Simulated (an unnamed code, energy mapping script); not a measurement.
**Spin model of VN in the zinc-blende structure from collinear orders**

Aim: the exchange couplings of VN in the zinc-blende structure from the energies of a few collinear orders, and the ordering temperature that they give.

Program: the unnamed code. Level of theory: PBE with U = 3.84 eV on V d, around mean field, ortho-atomic projectors, SCF threshold 1e-05 eV, double counting around the mean field, k-point spacing 0.12 1/Å; plane waves, U on orthogonalised atomic orbitals unless named otherwise, collinear spin, no spin–orbit coupling. Results are calculated unless marked as measured.

## 1. The structure

The structure is cubic, space group F-43m (No. 216). Conventional cell: a = 4.593 Å, b = 4.593 Å, c = 4.593 Å, α = 90.00°, β = 90.00°, γ = 90.00°. Nearest to V lie 4 N at 1.99 Å. Nearest to N lie 4 V at 1.99 Å. zincblende prototype, lattice guessed from radii. Farther neighbours and most contacts between anions are not listed.

As a file:

```cif
data_structure
_symmetry_space_group_name_H-M 'P 1'
_symmetry_Int_Tables_number 1
_cell_length_a 3.2478
_cell_length_b 3.2478
_cell_length_c 3.2478
_cell_angle_alpha 60.000
_cell_angle_beta 60.000
_cell_angle_gamma 60.000
_cell_volume 24.22
loop_
_atom_site_label
_atom_site_type_symbol
_atom_site_fract_x
_atom_site_fract_y
_atom_site_fract_z
_atom_site_occupancy
V1 V 0.00000 0.00000 0.00000 1
N2 N 0.25000 0.25000 0.25000 1
```

This cell was built for the study (zincblende prototype, lattice guessed from radii), not taken from an experiment; the compound need not form in this structure.

The cell was relaxed beforehand in the unnamed code under PBE with U = 3.2 eV on V d, ortho-atomic projectors, from parallel moments.

A Hubbard U penalises fractional filling of the shell. It raises the cost of virtual hops to the neighbours, so couplings that rest on such hops usually weaken. Double counting around the mean field suits weakly correlated, itinerant shells better than the localised limit. Settings are also changed on purpose: SCF threshold 1e-05 eV, double counting around the mean field, k-point spacing 0.12 1/Å.

## 2. One set of occupation matrices for all orders

A corrected shell can settle in several orbital fillings. One parallel run, with an occupation width a fifth wider than the orders use, therefore is to supply the occupation matrices. All orders start from them.

Contents of input.yaml:

```yaml
crystal:
  lattice:
    - [0.0, 2.296510482, 2.296510482]
    - [2.296510482, 0.0, 2.296510482]
    - [2.296510482, 2.296510482, 0.0]
  atoms:
    - { symbol: V, position: [0.0, 0.0, 0.0], spin: 2.0 }
    - { symbol: "N", position: [0.25, 0.25, 0.25] }
magnetization:
  spin_polarized: true
kpoints:
  mp_grid: { grid: [20, 20, 20] }
hamiltonian:
  xc: pbe
  hubbard:
    sites: [{ species: V, l: d, u_eff: 3.84 }]
    double_counting: amf
    projectors: ortho-atomic
scf:
  occupations: { method: fermi_dirac, width: 0.06 }
  convergence: { dr2_threshold: 1.0e-05 }
output:
  eigenvalues: true
```

The run is started by

```
> dft run input.yaml --threads 4 --pin off --max-ram 8192MiB --backend cpu --events-out ev --progress --plain --runs-dir out
```

Numbers of over 12 decimals in the logs are rounded to 6 here.

Log:

```text
Engine: dft, aarch64-unknown-linux-gnu
Pseudopotentials: kind: paw
Pseudopotential: V, paw, valence charge 13, recommended cutoff 420 eV (normal), V.paw
Pseudopotential: N, paw, valence charge 5, recommended cutoff 420 eV (normal), N.paw
Functional definition: PBE
  parameter kappa = 0.804
  parameter beta = 0.066725
  exchange = pbe_x(kappa = kappa, mu = beta*pi^2/3)
  correlation = pbe_c(beta = beta)
Crystal: 2 atoms, lattice volume = 24.223 Å³
Basis set: ecut = 420 eV, 459 PW (Γ)
Bands: 14, of which v1, the nominal top of the filled ones, is band 9 counted from 1 (8 counted from 0)
Symmetry: 24 space group operations
Space group: F-43m (ITA 216), of the structure as read, at distance tolerance 2.9e-5 Å
Magnetic group: BNS 216.74 (UNI 1576), of the structure as read, at distance tolerance 2.9e-5 Å
k-points: 256 of 8000 (time reversal used)
Non-local potential: V, projectors of the file, l = 0: 3, l = 1: 2, l = 2: 3, l = 3: 1
Non-local potential: N, projectors of the file, l = 0: 2, l = 1: 2, l = 2: 1
PAW form: soft (Blöchl's): semilocal exchange-correlation on the pseudo side does not see the compensation charge
PAW one-centre angular grid: V, 590 points (default); XC on 64 Gauss nodes
PAW one-centre angular grid: N, 110 points (default); XC on 64 Gauss nodes
Initial density: superposition of atomic densities (chi_scale 0.1, normalization cell, long waves kept (reshape's long-wave potential 0.00 eV rms))
Starting moments: Σ|m| = 2 μB on 1 of 2 sites
Initial wavefunctions: pseudopotential atomic-orbital guess
Functional: x = pbe(κ = 0.804, μ = 0.219515), c = pbe(β = 0.066725)
SCF iter   1: F=—  HF=-3298.009480 eV  |F-HF|=—  |Δ(HF+E_count)|=         —  Δρ=5.28e-2 (↑4.50e-2 ↓5.28e-2)  dr2=1.19e0  dr2_m=3.26e-1  M=1.504 μB ∫|m|=1.676 μB  β_m=0.30  ethr=3.10e-3  ⟨swp⟩=3.6  Hψ=32245  notcnv=0
preconditioner: auto → none  [metal: Δε(μ)=0.004 eV  Ē_g=9.257 eV  σ=0.060 eV  W_gap=0.01  n_scr=8 (ndim 8)  ℏωp=23.9 eV  f_vac=0.000  D(μ)=2.31/eV (n_scr^D=26)  sad-step TF]
SCF iter   2: F=—  HF=-3298.002594 eV  |F-HF|=—  |Δ(HF+E_count)|=   6.89e-3  Δρ=3.89e-2 (↑2.73e-2 ↓3.89e-2)  dr2=4.44e-1  dr2_m=1.63e-1  M=1.507 μB ∫|m|=1.697 μB  β_m=0.30  ethr=3.10e-3  ⟨swp⟩=2.0  Hψ=13447  notcnv=0  defer=41
SCF iter   3: F=—  HF=-3298.029606 eV  |F-HF|=—  |Δ(HF+E_count)|=   2.70e-2  Δρ=3.13e-2 (↑3.13e-2 ↓2.48e-2)  dr2=1.16e-1  dr2_m=1.50e-1  M=1.407 μB ∫|m|=1.587 μB  β_m=0.30  ethr=2.47e-3  ⟨swp⟩=2.5  Hψ=11534  notcnv=0  defer=41
SCF iter   4: F=—  HF=-3298.088785 eV  |F-HF|=—  |Δ(HF+E_count)|=   5.92e-2  Δρ=2.13e-2 (↑2.13e-2 ↓1.86e-2)  dr2=1.47e-2  dr2_m=8.14e-2  M=1.401 μB ∫|m|=1.580 μB  β_m=0.30  ethr=6.42e-4  ⟨swp⟩=2.2  Hψ=11023  notcnv=0  defer=41
[...]
SCF iter  24: F=-3298.365494 eV  HF=-3298.365494 eV  |F-HF|=4.88e-7  |Δ(HF+E_count)|=   2.81e-5  Δρ=4.05e-5 (↑4.05e-5 ↓2.14e-5)  dr2=5.44e-7  dr2_m=1.04e-7  M=1.572 μB ∫|m|=1.601 μB  β_m=0.97  ethr=4.19e-8  ⟨swp⟩=4.8  Hψ=29322  notcnv=0
SCF iter  25: F=-3298.365494 eV  HF=-3298.365494 eV  |F-HF|=1.20e-9  |Δ(HF+E_count)|=   6.37e-8  Δρ=3.31e-6 (↑3.31e-6 ↓1.76e-6)  dr2=7.40e-10  dr2_m=1.30e-9  M=1.572 μB ∫|m|=1.601 μB  ethr=3.02e-9  ⟨swp⟩=1.2  Hψ=21521  notcnv=0
SCF 1 converged in 25 iterations: F = -3298.365494 eV  dr2 = 7.40e-10
[...]
Symmetry: 4 space group operations
k-points: 1062 of 8000 (time reversal used)
[...]
Starting moments: Σ|m| = 2 μB on 1 of 2 sites; this step starts from the density that it was given
[...]
SCF 2 converged in 4 iterations: F = -3298.365494 eV  dr2 = 3.43e-7
an SCF along what the orbitals of the run's state read of its open shells (or to have them read: on a GPU, or by another smearing), with 20 of the crystal's symmetry operations given up (1062 k-points in place of 256), reached no lower state that the run goes on to. This is no proof of a minimum
SCF converged after 25 iterations
an eigenvalue changed by more than its tolerance at an iteration that met the thresholds in force, so the SCF went on 1 time: the last check found none over its tolerance
Magnetization: 1.5719 μB (9.7859 up, 8.2141 down)
Absolute magnetization: 1.5976 μB (∫|ρ↑−ρ↓|, with the PAW one-centre terms)
Spin contamination: 0.1558 ħ² per cell (⟨S²⟩ above its minimum at these occupations)
Per-site moments (μB) at R_I (Å): [(1.176829, 0.820395), (0.031456, 0.820395)]
Free energy (F): -3298.365494 eV
Harris-Foulkes:  -3298.365494 eV  (|F-HF|=1.20e-9)
Internal energy: -3298.349307 eV  (E = F + TS)
E sigma→0 (E₀):  -3298.357401 eV
Entropy (-TS):   -0.016187 eV (-8.094 meV/atom)
Fermi energy:    11.513218 eV
--- Per-component energies (eV) ---
  E_band       = -197.798292
  E_kinetic    = 464.343763
  E_local      = -1347.196879  (includes V_loc(G=0)·N_el)
  E_nonlocal   = 1.860974
  E_hartree    = 571.446207
  E_xc         = -189.195409
  E_vxc        = -239.876636  (∫ρ·V_xc dr)
  E_hubbard    = -0.971936  (on-site DFT+U / exact-exchange correction)
  E_vhub       = -1.943824  (the Hubbard potential's part of the band-sum identity)
  E_paw        = -1240.931528  (= ΣΔE_a)
  E_vpaw       = -217.879610  (= ΣTr[D̂ρ^β])
  E_aug_tail   = 0.000402  (compensation charges beyond the density's cutoff)
  E_ewald      = -1557.704901
  E_smearing   = -0.016187  (= −TS)
  E_closure    = 0.000000  (closes the sum)
  Σ components = -3298.365494   (vs F -3298.365494, Δ=0.00e0)
DFT+U double counting: amf (around mean field; hamiltonian.hubbard.double_counting)
--- Band table (eV; the first three rows and the last of 512) ---
  k-point 0 ↑: bands = [... 5 lower, 7.7672, 7.7672, 7.7672, 10.2711, 10.2711, 14.0694, 17.2575, 17.2575, ... 1 higher]
  k-point 1 ↑: bands = [... 5 lower, 7.7071, 7.7729, 7.7729, 10.2724, 10.2724, 14.1856, 17.1924, 17.2370, ... 1 higher]
  k-point 2 ↑: bands = [... 5 lower, 7.5477, 7.7891, 7.7891, 10.2814, 10.2814, 14.5042, 17.0164, 17.1765, ... 1 higher]
  k-point 255 ↓: bands = [... 5 lower, 7.1865, 8.1574, 8.9314, 10.9032, 13.0412, 14.4542, 15.2112, 16.2966, ... 1 higher]
Occupation matrices written to <dir>
```

Elapsed: 34 s, on 4 threads of Arm Neoverse V2, shared host; peak memory 2.2 GiB.

The run finished with changed settings (dr2 = 1e-05, dc = "amf" and spacing = 0.12); it serves as a test.

## 3. Parallel start in cell A (4 atoms)

Each cell gets its own parallel run on the same mesh, so that most of the mesh error cancels in the differences.

Contents of input.yaml:

```yaml
crystal:
  lattice:
    - [0.0, -2.296510482, -2.296510482]
    - [-2.296510482, 0.0, -2.296510482]
    - [2.296510482, 2.296510482, -4.593020964]
  atoms:
    - { symbol: V, position: [0.5, 0.5, 0.5], spin: 2.0 }
    - { symbol: V, position: [0.0, 0.0, 0.0], spin: 2.0 }
    - { symbol: "N", position: [0.125, 0.125, 0.625] }
    - { symbol: "N", position: [0.625, 0.625, 0.125] }
magnetization:
  spin_polarized: true
kpoints:
  mp_grid: { grid: [19, 19, 19] }
hamiltonian:
  xc: pbe
  hubbard:
    sites:
      - { species: V, l: d, u_eff: 3.84 }
      - { site: 0, l: d, u_eff: 3.84, starting_ns: [{ spin: up, occupation_matrix: v1_major }, { spin: down, occupation_matrix: v1_minor }] }
      - { site: 1, l: d, u_eff: 3.84, starting_ns: [{ spin: up, occupation_matrix: v1_major }, { spin: down, occupation_matrix: v1_minor }] }
    double_counting: amf
    projectors: ortho-atomic
    occupation_matrices:
      v1_major:
        matrix:
          - [0.884, 0.0, 0.0, 0.0, 0.0]
          - [0.0, 0.267, 0.0, 0.0, 0.0]
          - [0.0, 0.0, 0.267, 0.0, 0.0]
          - [0.0, 0.0, 0.0, 0.884, 0.0]
          - [0.0, 0.0, 0.0, 0.0, 0.267]
      v1_minor:
        matrix:
          - [0.085, 0.0, 0.0, 0.0, 0.0]
          - [0.0, 0.289, 0.0, 0.0, 0.0]
          - [0.0, 0.0, 0.289, 0.0, 0.0]
          - [0.0, 0.0, 0.0, 0.085, 0.0]
          - [0.0, 0.0, 0.0, 0.0, 0.289]
scf:
  occupations: { method: fermi_dirac, width: 0.05 }
  convergence: { dr2_threshold: 1.0e-05 }
output:
  eigenvalues: true
```

Log:

```text
[...]
Crystal: 4 atoms, lattice volume = 48.447 Å³
Basis set: ecut = 420 eV, 935 PW (Γ)
Bands: 24, of which v1, the nominal top of the filled ones, is band 18 counted from 1 (17 counted from 0)
Symmetry: 12 space group operations
[...]
k-points: 670 of 6859 (time reversal used)
[...]
Starting moments: Σ|m| = 4 μB on 2 of 4 sites
[...]
SCF iter   1: F=—  HF=-6596.662188 eV  |F-HF|=—  |Δ(HF+E_count)|=         —  Δρ=5.74e-2 (↑5.74e-2 ↓4.54e-2)  dr2=3.47e0  dr2_m=4.51e-1  M=3.950 μB ∫|m|=3.993 μB  β_m=0.30  ethr=3.10e-3  ⟨swp⟩=3.4  Hψ=111603  notcnv=0
[...]
spin=Collinear: Kerker preconditioning applied to the charge; magnetization (m = ρ↑ − ρ↓) channel mixes plain (no charge-response kernel on spin).
SCF iter   2: F=—  HF=-6596.567125 eV  |F-HF|=—  |Δ(HF+E_count)|=   9.51e-2  Δρ=3.92e-2 (↑3.92e-2 ↓3.29e-2)  dr2=1.45e0  dr2_m=2.59e-1  M=3.856 μB ∫|m|=3.905 μB  β_m=0.30  ethr=3.10e-3  ⟨swp⟩=2.0  Hψ=49987  notcnv=0  defer=1319
[...]
SCF iter   9: F=—  HF=-6596.706203 eV  |F-HF|=—  |Δ(HF+E_count)|=   7.10e-3  Δρ=5.39e-3 (↑5.32e-3 ↓5.39e-3)  dr2=1.03e-5  dr2_m=1.27e-2  M=3.359 μB ∫|m|=3.407 μB  β_m=0.30  ethr=1.06e-7  ⟨swp⟩=2.2  Hψ=56658  notcnv=0  defer=1323
[...]
spin-set hold released at iteration 9 (site moments contracting): the magnetisation degrees of freedom join the quasi-Newton model from the next iteration; the mixer history was flushed
SCF iter  10: F=—  HF=-6596.710818 eV  |F-HF|=—  |Δ(HF+E_count)|=   4.61e-3  Δρ=4.44e-3 (↑4.44e-3 ↓4.42e-3)  dr2=6.90e-6  dr2_m=8.70e-3  M=3.336 μB ∫|m|=3.378 μB  β_m=0.45  ethr=2.78e-8  ⟨swp⟩=6.4  Hψ=127828  notcnv=0
[...]
SCF iter  17: F=-6596.726233 eV  HF=-6596.726233 eV  |F-HF|=9.51e-8  |Δ(HF+E_count)|=   9.34e-8  Δρ=1.09e-5 (↑1.09e-5 ↓6.54e-6)  dr2=1.07e-7  dr2_m=5.41e-9  M=3.143 μB ∫|m|=3.204 μB  ethr=8.58e-10  ⟨swp⟩=1.5  Hψ=97996  notcnv=0
SCF 1 converged in 17 iterations: F = -6596.726233 eV  dr2 = 1.07e-7
[...]
SCF converged after 17 iterations
[...]
Magnetization: 3.1427 μB (19.5714 up, 16.4286 down)
Absolute magnetization: 3.1964 μB (∫|ρ↑−ρ↓|, with the PAW one-centre terms)
[...]
Per-site moments (μB) at R_I (Å): [(1.176569, 0.820395), (1.176569, 0.820395), (0.032279, 0.820395), (0.032279, 0.820395)]
Free energy (F): -6596.726233 eV
[...]
Internal energy: -6596.703679 eV  (E = F + TS)
E sigma→0 (E₀):  -6596.714956 eV
Entropy (-TS):   -0.022555 eV (-5.639 meV/atom)
Fermi energy:    11.511917 eV
[...]
DFT+U double counting: amf (around mean field; hamiltonian.hubbard.double_counting)
--- Specified on-site occupations, and those of the state reported ---
  electrons in the specified blocks: 7.2120 specified, 7.2120 found
  site 1 (l=d) ↑: largest change of an orbital's occupation 0.0010; electrons 2.5690 specified, 2.5688 found; spectral distance 0.0019
[...]
site 0 (l=d) ↓: largest change of an orbital's occupation 0.0002; electrons 1.0370 specified, 1.0372 found; spectral distance 0.0003
[...]
--- Band table (eV; the first three rows and the last of 1340) ---
  k-point 0 ↑: bands = [... 14 lower, 7.7698, 7.7698, 10.2669, 10.2669, 11.1917, 11.1917, 13.7155, 14.0720, ... 2 higher]
  k-point 1 ↑: bands = [... 14 lower, 7.7709, 7.7709, 10.2672, 10.2672, 11.1781, 11.1781, 13.7381, 14.1046, ... 2 higher]
  k-point 2 ↑: bands = [... 14 lower, 7.7762, 7.7762, 10.2685, 10.2685, 11.1384, 11.1384, 13.8054, 14.2004, ... 2 higher]
  k-point 669 ↓: bands = [... 14 lower, 8.6001, 8.6091, 11.5142, 11.5673, 13.6067, 13.6754, 14.2236, 14.2636, ... 2 higher]
Occupation matrices written to <dir>
```

Elapsed: 73 s, on 4 threads; peak memory 1.8 GiB.

The run ends ferromagnetic.

## 4. Run 2 (compensated +−; cell A, 4 atoms)

This order reverses 6 of the 12 neighbours at 3.25 Å and 6 of the 6 neighbours at 4.59 Å, counted for an average magnetic atom.

Edit input.yaml of step 3 so:

```diff
@@ -7,3 +7,3 @@
     - { symbol: V, position: [0.5, 0.5, 0.5], spin: 2.0 }
-    - { symbol: V, position: [0.0, 0.0, 0.0], spin: 2.0 }
+    - { symbol: V, position: [0.0, 0.0, 0.0], spin: -2.0 }
     - { symbol: "N", position: [0.125, 0.125, 0.625] }
@@ -20,3 +20,3 @@
       - { site: 0, l: d, u_eff: 3.84, starting_ns: [{ spin: up, occupation_matrix: v1_major }, { spin: down, occupation_matrix: v1_minor }] }
-      - { site: 1, l: d, u_eff: 3.84, starting_ns: [{ spin: up, occupation_matrix: v1_major }, { spin: down, occupation_matrix: v1_minor }] }
+      - { site: 1, l: d, u_eff: 3.84, starting_ns: [{ spin: up, occupation_matrix: v1_minor }, { spin: down, occupation_matrix: v1_major }] }
     double_counting: amf
```

Log:

```text
[...]
Crystal: 4 atoms, lattice volume = 48.447 Å³
Basis set: ecut = 420 eV, 935 PW (Γ)
Bands: 24, of which v1, the nominal top of the filled ones, is band 18 counted from 1 (17 counted from 0)
Symmetry: 6 space group operations
[...]
k-points: 670 of 6859 (time reversal used)
[...]
Starting moments: Σ|m| = 4 μB on 2 of 4 sites
Starting magnetic order: antiferromagnet; a translation exchanges its spin sublattices: spin-degenerate at every k-point
[...]
SCF iter   1: F=—  HF=-6596.639649 eV  |F-HF|=—  |Δ(HF+E_count)|=         —  Δρ=5.78e-2 (↑5.78e-2 ↓5.78e-2)  dr2=3.45e0  dr2_m=7.49e-1  M=0.000 μB ∫|m|=3.362 μB  β_m=0.30  ethr=3.10e-3  ⟨swp⟩=3.4  Hψ=57099  notcnv=0
[...]
SCF iter  26: F=-6596.891763 eV  HF=-6596.891763 eV  |F-HF|=5.26e-8  |Δ(HF+E_count)|=   7.33e-6  Δρ=9.81e-6 (↑9.81e-6 ↓9.81e-6)  dr2=2.25e-8  dr2_m=3.50e-8  M=0.000 μB ∫|m|=2.646 μB  ethr=1.41e-9  ⟨swp⟩=2.0  Hψ=55115  notcnv=0
SCF 1 converged in 26 iterations: F = -6596.891763 eV  dr2 = 2.25e-8
[...]
SCF converged after 26 iterations
Magnetization: 0.0000 μB (18.0000 up, 18.0000 down)
Absolute magnetization: 2.6809 μB (∫|ρ↑−ρ↓|, with the PAW one-centre terms)
[...]
Per-site moments (μB) at R_I (Å): [(0.912805, 0.820395), (-0.912805, 0.820395), (0.017385, 0.820395), (-0.017385, 0.820395)]
Free energy (F): -6596.891763 eV
[...]
Internal energy: -6596.885122 eV  (E = F + TS)
E sigma→0 (E₀):  -6596.888442 eV
Entropy (-TS):   -0.006641 eV (-1.660 meV/atom)
Fermi energy:    11.550345 eV
[...]
DFT+U double counting: amf (around mean field; hamiltonian.hubbard.double_counting)
--- Specified on-site occupations, and those of the state reported ---
  electrons in the specified blocks: 7.2120 specified, 7.2445 found
[...]
--- Band table (eV; the first three rows and the last of 1340) ---
  k-point 0 ↑: bands = [... 14 lower, 7.9851, 7.9851, 10.6791, 10.6791, 13.4063, 14.1319, 14.4990, 14.4990, ... 2 higher]
  k-point 1 ↑: bands = [... 14 lower, 7.9851, 7.9851, 10.6718, 10.6718, 13.4297, 14.1650, 14.4859, 14.4859, ... 2 higher]
  k-point 2 ↑: bands = [... 14 lower, 7.9852, 7.9852, 10.6507, 10.6507, 13.4991, 14.2622, 14.4502, 14.4502, ... 2 higher]
  k-point 669 ↓: bands = [... 14 lower, 8.4247, 8.5270, 11.1037, 11.4043, 11.7431, 12.3346, 13.8957, 14.1654, ... 2 higher]
Occupation matrices written to <dir>
```

It took 55 s on 4 threads; peak memory 1.5 GiB.

The run ends antiferromagnetic, 86.74 meV a magnetic atom below the parallel order of its cell (energies taken at zero occupation width, not the printed F).

## 5. Parallel start in cell B (4 atoms)

The parallel order again, as the reference for this cell.

This run holds the same structure in another cell (c 5.625 → 4.593 Å, α 73.2 → 90.0°, β 73.2 → 90.0°, γ 60.0 → 90.0°).

Contents of input.yaml:

```yaml
crystal:
  lattice:
    - [0.0, -2.296510482, -2.296510482]
    - [0.0, 2.296510482, -2.296510482]
    - [4.593020964, 0.0, 0.0]
  atoms:
    - { symbol: V, position: [0.5, 0.5, 0.5], spin: 2.0 }
    - { symbol: V, position: [0.0, 0.0, 0.0], spin: 2.0 }
    - { symbol: "N", position: [0.0, 0.5, 0.75] }
    - { symbol: "N", position: [0.5, 0.0, 0.25] }
magnetization:
  spin_polarized: true
kpoints:
  mp_grid: { grid: [17, 17, 12] }
hamiltonian:
  xc: pbe
  hubbard:
    sites:
      - { species: V, l: d, u_eff: 3.84 }
      - { site: 0, l: d, u_eff: 3.84, starting_ns: [{ spin: up, occupation_matrix: v1_major }, { spin: down, occupation_matrix: v1_minor }] }
      - { site: 1, l: d, u_eff: 3.84, starting_ns: [{ spin: up, occupation_matrix: v1_major }, { spin: down, occupation_matrix: v1_minor }] }
    double_counting: amf
    projectors: ortho-atomic
    occupation_matrices:
      v1_major:
        matrix:
          - [0.884, 0.0, 0.0, 0.0, 0.0]
          - [0.0, 0.267, 0.0, 0.0, 0.0]
          - [0.0, 0.0, 0.267, 0.0, 0.0]
          - [0.0, 0.0, 0.0, 0.884, 0.0]
          - [0.0, 0.0, 0.0, 0.0, 0.267]
      v1_minor:
        matrix:
          - [0.085, 0.0, 0.0, 0.0, 0.0]
          - [0.0, 0.289, 0.0, 0.0, 0.0]
          - [0.0, 0.0, 0.289, 0.0, 0.0]
          - [0.0, 0.0, 0.0, 0.085, 0.0]
          - [0.0, 0.0, 0.0, 0.0, 0.289]
scf:
  occupations: { method: fermi_dirac, width: 0.05 }
  convergence: { dr2_threshold: 1.0e-05 }
output:
  eigenvalues: true
```

Log:

```text
[...]
Crystal: 4 atoms, lattice volume = 48.447 Å³
Basis set: ecut = 420 eV, 927 PW (Γ)
Bands: 24, of which v1, the nominal top of the filled ones, is band 18 counted from 1 (17 counted from 0)
Symmetry: 16 space group operations
[...]
k-points: 315 of 3468 (time reversal used)
[...]
Starting moments: Σ|m| = 4 μB on 2 of 4 sites
[...]
k-point 1 ↑: bands = [... 14 lower, 8.8476, 8.8476, 10.2578, 10.2794, 10.9095, 11.3495, 12.6049, 14.1813, ... 2 higher]
  k-point 2 ↑: bands = [... 14 lower, 8.7699, 8.7699, 10.2311, 10.3103, 10.8751, 10.9304, 13.2350, 14.4911, ... 2 higher]
  k-point 314 ↓: bands = [... 14 lower, 8.9107, 8.9107, 10.9465, 10.9465, 13.0644, 13.0644, 14.4449, 14.4449, ... 2 higher]
Occupation matrices written to <dir>
[key lines of the parts left out:]
SCF converged after 17 iterations
Magnetization: 3.1352 μB (19.5676 up, 16.4324 down)
Free energy (F): -6596.726187 eV
Fermi energy:    11.509580 eV
```

Elapsed: 38 s, on 4 threads; peak memory 0.99 GiB; 2.4 min of CPU time.

The run ends ferromagnetic. For each magnetic atom its energy differs from the parallel run of the first cell by 0.04 meV, an error that one common reference would have brought in.

(Continued in part 2 of 3.)

[Logs and program files are shortened in this print: banners, set-up blocks, solver, clock and traceback lines can be left out without a mark of their own.]

[Logs are printed without paths, hosts, clocks, repeated set-up lines and the standing remarks that a program may print on its own settings, such as how far it seeks lower states.]

[Hosts, paths, dates, database ids (printed as entryN), source tags and the programs' standing remarks are cut or masked in the printed files.]

[Where a cell is said to come from a database of computed structures, the database is the Materials Project.]
